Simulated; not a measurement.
Consider TiS2 (1T sheet).

The cell holds 3 atoms: 1 Ti and 2 S. Cell: a = 3.417 Å, b = 3.417 Å, c = 29.382 Å, α = 90.0°, β = 90.0°, γ = 120.0°. Vacuum lies along c.

```xyz
3
Lattice="0.0000 2.4162 2.4162 2.4162 -2.4162 0.0000 16.9635 16.9635 -16.9635" Properties=species:S:1:pos:R:3
Ti    5.4244    5.4244   -5.4244
S     7.8539    5.4377   -5.4377
S     5.4112    5.4112   -2.9950
```

The structure was relaxed with PBE. The structure was generated from a model, not taken from a measurement. The runs that relaxed it are not among those shown. The program's search for lower electronic states was switched off, so nothing shows that the state found is the lowest. PAW set soft_2, made with PBE.

A constrained-RPA run (non-magnetic PBE; Ti t2g + anion p, bands v6 to c3, 6×6×1 mesh, medium accuracy) builds 9 functions on bands 7.0 eV wide, with 12.0 electrons in the window. The bare on-site interaction is 16.2 eV and the bare J 0.58 eV.

What U and J survive the screening?

On the Ti t2g shell, U = 5.43 eV (34 % of the bare value), U′ = 4.49 eV, J = 0.46 eV.

The parent state is non-magnetic and the interaction static (zero frequency); U depends on the window and the orbitals, so it belongs to this model alone. A window that holds the anion p bands defines a model with explicit ligands; its U belongs to that model and is not the U of DFT+U.

The run (SCF and constrained RPA, PBE, TiS2, 3 atoms, k-mesh 12×12×1, cutoff 420 eV, screening k-mesh 6×6×1) took 93 s on 8 threads of Arm Neoverse V2, shared host.

[Paths, hosts, dates, memory and timing lines, banners, echoed tables and standing remarks are left out of the program output.]

[Logs are printed without paths, hosts, clocks, repeated set-up lines and the standing remarks that a program may print on its own settings, such as how far it seeks lower states.]

[Runs of the session that timed out or met a known fault of the program may be left out.]

[Hosts, paths, dates, database ids (printed as entryN), source tags and the programs' standing remarks are cut or masked in the printed files.]
